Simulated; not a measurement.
Consider PtSe2 (1T monolayer).

The cell holds 3 atoms: 1 Pt and 2 Se. Cell: a = 3.675 Å, b = 3.675 Å, c = 28.400 Å, α = 90.0°, β = 90.0°, γ = 120.0°. Vacuum lies along c.

```
Pt Se
1.0
     3.67549    0.00000    0.00000
    -1.83775    3.18307    0.00000
     0.00000    0.00000   28.40000
Pt Se
1 2
Direct
  0.00000 0.00000 0.50000
  0.33333 0.66667 0.54537
  0.66667 0.33333 0.45463
```

The structure was relaxed with LDA. The runs that relaxed it are not among those shown. Spin-orbit coupling is left out unless a run names it. PAW set soft_2, made with PBE.

Gaps computed with an electronic-structure code without a self-energy: LDA 1.39 eV, LDA+SOC 1.20 eV and HSE06 2.05 eV.

**Question.** What gap should G0W0 on LDA give (6×6×1 mesh, 441 empty bands, screening to 70 eV, default PAW files)?

About 2.52 eV: on its mesh the run moves the gap from 1.68 eV by +0.84 eV. Among the scalar-relativistic levels given, HSE06 is nearest (−0.47 eV). Spin-orbit coupling is not in that value; its −0.19 eV at the LDA level would bring it to about 2.33 eV. Bands and cutoff are finite, so the gap is not at the basis limit. The miss can reach some tenths of an eV and take either sign; the mesh is an error of its own. The mesh in the plane is coarse for a sheet; gap and any exciton binding can still move on denser ones. The runs have no spin polarisation. For a closed low-spin shell that is the natural state; where a d or f shell is open it is a constraint, and the gap is then not the crystal's own. With d states at the gap, one-shot GW leans hard on its start. The many-body steps are scalar-relativistic: spin-orbit coupling is not in them.

Measured cost of this study's runs, whether or not they are used above (PtSe2, 3 atoms, k-mesh 6×6×1, cutoff 420 eV), all on 1 × NVIDIA H100 80GB HBM3 (shared by up to 6 runs) with 3 threads of AMD EPYC 7R13 (Zen 3), shared host:

| run | level | empty bands | screening cutoff | frequencies | wall time |
| --- | --- | --- | --- | --- | --- |
| SCF and bands | LDA | – | – | – | 14 s |
| G0W0 | LDA | 441 | 70 eV | contour deformation | 29 s |
| SCF and bands | HSE06 | – | – | – | 43 s |
| SCF and bands | LDA, spin-orbit | – | – | – | 11 s |

[Paths, hosts, dates, memory and timing lines, banners, echoed tables and standing remarks are left out of the program output.]

[Logs are printed without paths, hosts, clocks, repeated set-up lines and the standing remarks that a program may print on its own settings, such as how far it seeks lower states.]

[Runs of the session that timed out or met a known fault of the program may be left out.]

[Cells called generated may have been cut or substituted from an entry of the Crystallography Open Database or the Materials Project.]

[Hosts, paths, dates, database ids (printed as entryN), source tags and the programs' standing remarks are cut or masked in the printed files.]
